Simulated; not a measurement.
## CaMgBeN2 (built on the sites of a database entry of MgBe2N2): the cell at rest: cost of one run

DFT PBE, scalar-relativistic, plane waves, norm-conserving pseudopotentials. The cell holds 5 atoms.

The structure was built from a prototype and need not be the compound's stable phase.

input.yaml

```yaml
crystal:
  lattice:
    - [3.48895, 0.0, 0.0]
    - [-1.74447, 3.02152, 0.0]
    - [0.0, 0.0, 6.00675]
  atoms:
    - { symbol: Mg, position: [0.0, 0.0, 0.0] }
    - { symbol: Ca, position: [0.3333333333, 0.6666666667, 0.622] }
    - { symbol: Be, position: [0.6666666667, 0.3333333333, 0.378] }
    - { symbol: "N", position: [0.3333333333, 0.6666666667, 0.2759] }
    - { symbol: "N", position: [0.6666666667, 0.3333333333, 0.7241] }
kpoints:
  mp_grid: { grid: [6, 6, 4] }
hamiltonian:
  xc: pbe
  pseudopotentials: { kind: nc }
scf:
  occupations: { method: gaussian, width: 0.1 }
output:
  forces: true
  stress: true
  eigenvalues: true
relax:
  adjacent_minimum: "off"
  f_tol: 0.05
  max_steps: 80
  cell: { stress_tol: 0.5 }
```

The run is started by

```
$ dft run input.yaml --threads 8 --pin off --max-ram 14336MiB --backend cpu --events-out ev --progress --plain --runs-dir out
```

The cutoff in use is 1800 eV. For reference, a run of the same kind (5 atoms, 43 k-points, 22 bands and 10,247 plane waves; 29 SCF cycles) took 21 s and 1.1 GiB on the same hardware.

Q: Estimate wall time and peak memory on 8 threads of Arm Neoverse V2, shared host.

A cutoff of 1800 eV is a sphere of radius 21.7 Å⁻¹, so a cell of 63 Å³ holds about V·G³/6π² = 10,980 plane waves. At two electrons a band, the 34 electrons need 17 bands, and 5 more are carried. Symmetry cuts the 6×6×4 mesh from 144 to 24 points. The run has 24 k-points, 22 bands and 10,235 plane waves. Taking the work of a cycle as k-points × spins × bands × plane waves, that is 0.56 times the reference, or 12 s at the reference's 29 cycles. The run needed 80 SCF cycles over 11 ionic steps, which makes it about 33 s. One copy of the wavefunctions takes 0.081 GiB at 16 bytes a coefficient, against 0.14 GiB in the reference; grids, projectors and work arrays come on top. Measured: about 38 s, with a peak of 1.1 GiB. The estimate holds within 25 %.

[Logs are printed without paths, hosts, clocks, repeated set-up lines and the standing remarks that a program may print on its own settings, such as how far it seeks lower states.]

[Hosts, paths, dates, database ids (printed as entryN), source tags and the programs' standing remarks are cut or masked in the printed files.]
